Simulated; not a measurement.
# Simulated STM of Ag(331), part 3 of 3

What would an STM show on Ag(331) at several biases?

Plane-wave DFT, PBE-D3(BJ), built-in PAW (the session's first sound run).

So far, work function, upper face (eV): step 2 (relaxation) 4.28.

**3. Band densities for the images (continued)**

Level of this step: plane-wave DFT, PBE-D3(BJ), built-in PAW; Tersoff-Hamann images.

Band density in the cb plane at fractional x = 0.106, with atoms of Ag within 0.2 Å of it.

Values in units of 1e-2 Å⁻³, 9 rows by 16 columns, each cell a mean:
```
0.1 0.6 1.4 1.1 1.2 1.1 1.1 1.2 1.1 1.2 1.4 0.9 0.2 0.0 0.0 0.0
0.0 0.2 0.7 1.1 1.2 1.2 1.2 1.3 1.2 1.3 1.2 0.7 0.2 0.0 0.0 0.0
0.0 0.1 0.6 1.2 1.2 1.2 1.3 1.2 1.1 1.6 1.2 0.8 0.3 0.1 0.0 0.0
0.0 0.2 0.8 1.4 1.2 1.1 1.3 1.1 1.1 1.2 1.2 1.4 0.7 0.1 0.0 0.0
0.0 0.3 1.0 1.4 1.1 1.0 1.2 1.1 1.2 1.0 1.2 2.5 1.4 0.2 0.0 0.0
0.1 0.4 1.1 1.2 1.0 1.2 1.2 1.6 5.2 1.5 1.5 3.3 1.6 0.2 0.0 0.0
0.1 0.9 1.5 1.0 1.1 5.7 2.6 1.8 5.4 1.3 0.9 1.4 1.0 0.2 0.0 0.0
0.2 1.5 3.8 2.4 1.2 5.4 2.2 1.2 1.2 1.0 1.2 1.2 0.5 0.1 0.0 0.0
0.2 1.3 2.8 1.7 1.0 1.2 1.1 1.1 1.1 1.0 1.4 1.1 0.3 0.1 0.0 0.0
```
Columns run along c (16.0 Å, from fractional 0.23 to 0.86 of the cell), rows up along b (6.5 Å). Atoms in or near the plane, at fractional coordinates: Ag at (0.33, 0.11), Ag at (0.44, 0.21), Ag at (0.55, 0.32).

By hand: a state at energy E under a flat barrier decays with κ = 0.512 √(barrier in eV) Å⁻¹. For the window at +0.1 V the mean barrier is 4.27 − (+0.05) = 4.22 eV, so κ = 1.05 Å⁻¹ for states at the zone centre; the fit gives 1.12 Å⁻¹. It is larger, as for states with momentum along the surface, which decay faster.

Over the biases and setpoints the corrugation runs from 0.32 to 0.83 Å.

**4. A changed input**

A run with a changed input: it repeats the earlier run that gave the images with kpoints.mp_grid.grid from [22, 10, 1] to [5, 3, 1]; its output block differs too.

input.yaml reads:

```yaml
crystal:
  lattice:
    - [2.89206674, 0.0, 0.0]
    - [-1.44603337, 6.30311332, 0.0]
    - [0.0, 0.0, 25.4447931638]
  atoms:
    - { symbol: Ag, position: [0.05263158, 0.10526316, 0.3340565571] }
    - { symbol: Ag, position: [0.736842105, 0.47368421, 0.3709328777] }
    - { symbol: Ag, position: [0.42105263, 0.84210526, 0.4078091984] }
    - { symbol: Ag, position: [0.1057340403, 0.2114856501, 0.4449416156] }
    - { symbol: Ag, position: [0.7916351262, 0.5827463098, 0.4816247929] }
    - { symbol: Ag, position: [0.4753665298, 0.9502089155, 0.5183936312] }
    - { symbol: Ag, position: [0.1609660756, 0.3209005936, 0.5541417818] }
    - { symbol: Ag, position: [0.8477892249, 0.6944397489, 0.593192508] }
    - { symbol: Ag, position: [0.5284383409, 0.0557343564, 0.6297157627] }
    - { symbol: Ag, position: [0.2125470022, 0.4243083582, 0.6622505742] }
kpoints:
  mp_grid: { grid: [5, 3, 1] }
hamiltonian:
  xc: pbe
  dispersion: d3bj
scf:
  occupations: { method: fermi_dirac, width: 0.05 }
  convergence: { dr2_threshold: 1.0e-09 }
  n_extra_bands: 22
efield:
  axis: 3
  dipole_correction: true
  ramp_position: 0.97
  ramp_width: 0.06
output:
  band_densities: [{ e_range: [-0.5, 0] }, { e_range: [0, 0.5] }]
  write_potential: true
  write_density: true
  volumetric_format: npy
```

The run is started by

```bash
> dft run input.yaml --threads 4 --pin off --max-ram 6144MiB --backend cpu --events-out ev --progress --plain --runs-dir out
```

Numbers of over 12 decimals in the logs are rounded to 6 here.

Log:

```text
[...]
Crystal: 10 atoms, lattice volume = 463.834 Å³
Basis set: ecut = 420 eV, 9025 PW (Γ)
Bands: 117, of which v1, the nominal top of the filled ones, is band 95 counted from 1 (94 counted from 0)
Symmetry: 1 space group operations
[...]
k-points: 8 of 15 (time reversal used)
[...]
SCF iter   1: F=—  HF=-75908.064176 eV  |F-HF|=—  |Δ(HF+E_count)|=         —  Δρ=1.48e-3  dr2=5.99e-2  ethr=1.77e-3  p=-0.004 e·Å  D=-1.41e-3 V/Å  ΔV_dip=0.04 eV  dr2_dipole=1.94e-5  V_vac-E_F(+/−)=4.29/4.25 eV  ⟨swp⟩=7.4  Hψ=3905  notcnv=0  defer=58
[...]
SCF iter  10: F=-75908.066739 eV  HF=-75908.066739 eV  |F-HF|=1.89e-10  |Δ(HF+E_count)|=   5.85e-9  Δρ=2.14e-7  dr2=3.56e-10  ethr=1.00e-12  p=-0.002 e·Å  D=-9.29e-4 V/Å  ΔV_dip=0.02 eV  dr2_dipole=6.95e-12  V_vac-E_F(+/−)=4.36/4.34 eV  ⟨swp⟩=14.0  Hψ=3731  notcnv=0
SCF 1 converged in 10 iterations: F = -75908.066739 eV  dr2 = 3.56e-10
[...]
SCF converged after 10 iterations
Free energy (F): -75908.066739 eV
[...]
Internal energy: -75908.038733 eV  (E = F + TS)
E sigma→0 (E₀):  -75908.052736 eV
Entropy (-TS):   -0.028006 eV (-2.801 meV/atom)
Fermi energy:    3.619972 eV
Dipole field:    D = -0.000927 V/Å  (p = -0.002375 e·Å, saw-weighted, corrected)
Work function:   Φ+ = 4.3611 eV   Φ− = 4.3376 eV
[...]
--- Band table (eV; the first three rows and the last of 8) ---
  k-point 0: bands = [... 91 lower, 0.8941, 0.9970, 1.9642, 2.0433, 2.4340, 2.8547, 3.4958, 4.2639, ... 18 higher]
  k-point 1: bands = [... 91 lower, 0.8309, 0.9044, 0.9489, 1.1605, 2.4016, 3.1704, 4.3271, 4.6232, ... 18 higher]
  k-point 2: bands = [... 91 lower, 0.7459, 1.4867, 2.4764, 3.1749, 3.7256, 4.0833, 4.9658, 5.2760, ... 18 higher]
  k-point 7: bands = [... 91 lower, 2.2315, 3.5394, 4.0564, 5.1133, 5.5726, 5.6887, 6.5154, 6.8161, ... 18 higher]
--- Band densities, each state counted as filled ---
  window                                       electrons  max residual (eV)  cut levels
  e_range: [-0.5, 0]                            1.733333             1.4e-6           0
  e_range: [0, 0.5]                             1.066667             2.5e-5           0
```

Elapsed: 20 s, on 4 threads of Arm Neoverse V1, shared host; peak memory 1.4 GiB.

| quantity | this run | earlier run | difference |
| --- | --- | --- | --- |
| work function, upper face (eV) | 4.361 | 4.274 | 0.087 |
| work function, lower face (eV) | 4.338 | 4.252 | 0.085 |
| dipole along the normal (e·Å) | -0.002375 | -0.002225 | -1.5e-4 |
| decay constant at -0.5 V (Å⁻¹) | 1.136 | 1.134 | 0.0017 |
| corrugation at -0.5 V, setpoint from 3 Å (Å) | 0.7409 | 0.7491 | -0.0083 |
| decay constant at +0.5 V (Å⁻¹) | 1.119 | 1.118 | 9.2e-4 |
| corrugation at +0.5 V, setpoint from 3 Å (Å) | 0.6446 | 0.6247 | 0.020 |

What moves beyond 0.01 in its unit (for the dipole 0.5 % and 5e-5 e·Å, for corrugations under 0.1 Å a tenth of their size): work function, upper face (+0.0867 eV), work function, lower face (+0.0852 eV), dipole along the normal (-0.00015 e·Å) and corrugation at +0.5 V, setpoint from 3 Å (+0.0198 Å).

The change shows in the results, which are not taken further.

**5. A changed input**

Another changed input: it repeats the earlier run that gave the images with kpoints.mp_grid.shift to [0.5, 0.5, 0.0] and scf.algorithm to direct_min; its output block differs too.

input.yaml, as its differences from that of step 4:

```diff
@@ -17,3 +17,3 @@
 kpoints:
-  mp_grid: { grid: [5, 3, 1] }
+  mp_grid: { grid: [22, 10, 1], shift: [0.5, 0.5, 0.0] }
 hamiltonian:
@@ -25,2 +25,3 @@
   n_extra_bands: 22
+  algorithm: direct_min
 efield:
```

Log:

```text
scf.n_extra_bands = 22 over 95 filled bands (N_el = 190.0): the run solves 117 bands
Engine: dft, aarch64-unknown-linux-gnu
Pseudopotentials: kind: paw
Pseudopotential: Ag, paw, valence charge 19, recommended cutoff 420 eV (normal), Ag.paw
Functional definition: PBE
  parameter kappa = 0.804
  parameter beta = 0.066725
  exchange = pbe_x(kappa = kappa, mu = beta*pi^2/3)
  correlation = pbe_c(beta = beta)
Error: memory limit exceeded: the `scf loop` phase needs 11.33 GiB against the run's memory maximum of 6.00 GiB; largest carriers: free-energy minimisation 8.87 GiB, wavefunctions 1.74 GiB, unmodelled-tail allowance 0.36 GiB, eigensolver slots 0.07 GiB, plane-wave basis 0.06 GiB; wavefunction blocks cannot be spilled: direct minimisation (scf.algorithm: direct_min) keeps further sets of wavefunction blocks in memory
with nothing else changed it takes a maximum of at least 11.33 GiB, with nothing to spare, and 12.47 GiB leaves up to a tenth: --max-ram 12.47GiB where that set the maximum, else more of the term that did, and with no share typed, where 12.47 GiB is over 0.88 of the host's memory or its container's limit, a share of 0.88 or more that holds the maximum too (--max-ram-frac F), where one does; The budget is ten eleventh [...]
```

The job ended after 0.32 s (4 threads; peak memory 0.24 GiB).

The program refused the input before any cycle.

The program's message: “Error: memory limit exceeded: the `scf loop` phase needs 11.33 GiB against the run's memory maximum of 6.00 GiB; largest carriers: free-energy minimisation 8.87 GiB, wavefunctions 1.74 GiB, unmodelled …”

**6. Summary of results**

| Property | Result |
| --- | --- |
| work function | 4.27 eV |
| filled states, sample bias -0.1 V, setpoint the mean density at 3 Å | corrugation 0.82 Å, highest over Ag |
| filled states, sample bias -0.1 V, setpoint the mean density at 5 Å | corrugation 0.52 Å, highest over Ag |
| filled states, sample bias -0.5 V, setpoint the mean density at 3 Å | corrugation 0.75 Å, highest over Ag |
| filled states, sample bias -0.5 V, setpoint the mean density at 5 Å | corrugation 0.45 Å, highest over Ag |
| filled states, sample bias -1 V, setpoint the mean density at 3 Å | corrugation 0.76 Å, highest over Ag |
| filled states, sample bias -1 V, setpoint the mean density at 5 Å | corrugation 0.42 Å, highest over Ag |
| empty states, sample bias +0.1 V, setpoint the mean density at 3 Å | corrugation 0.65 Å, highest over Ag |
| empty states, sample bias +0.1 V, setpoint the mean density at 5 Å | corrugation 0.32 Å, highest over Ag |
| empty states, sample bias +0.5 V, setpoint the mean density at 3 Å | corrugation 0.62 Å, highest over Ag |
| empty states, sample bias +0.5 V, setpoint the mean density at 5 Å | corrugation 0.36 Å, highest over Ag |
| empty states, sample bias +1 V, setpoint the mean density at 3 Å | corrugation 0.83 Å, highest over Ag |
| empty states, sample bias +1 V, setpoint the mean density at 5 Å | corrugation 0.45 Å, highest over Ag |

What this shows: The bright spots lie over Ag in the filled states and over Ag in the empty states, with corrugations from 0.32 to 0.83 Å. Between 3 and 5 Å the density falls as exp(−2κz) with κ from 0.99 to 1.15 Å⁻¹, so the current drops by a factor of 7.3 to 9.9 per ångström. On this stepped face the corrugation is mostly the profile of the step. Windows of 0.1 eV or less hold few states of the mesh, so their images are sensitive to sampling. The Tersoff-Hamann model takes an s-wave tip and leaves out forces between tip and sample. The in-plane cell was held at the value typed in, not relaxed. Spin-orbit coupling is left out, which matters for the bands of elements this heavy.

[Logs are printed without paths, hosts, clocks, repeated set-up lines and the standing remarks that a program may print on its own settings, such as how far it seeks lower states.]

[Hosts, paths, dates, database ids (printed as entryN), source tags and the programs' standing remarks are cut or masked in the printed files.]
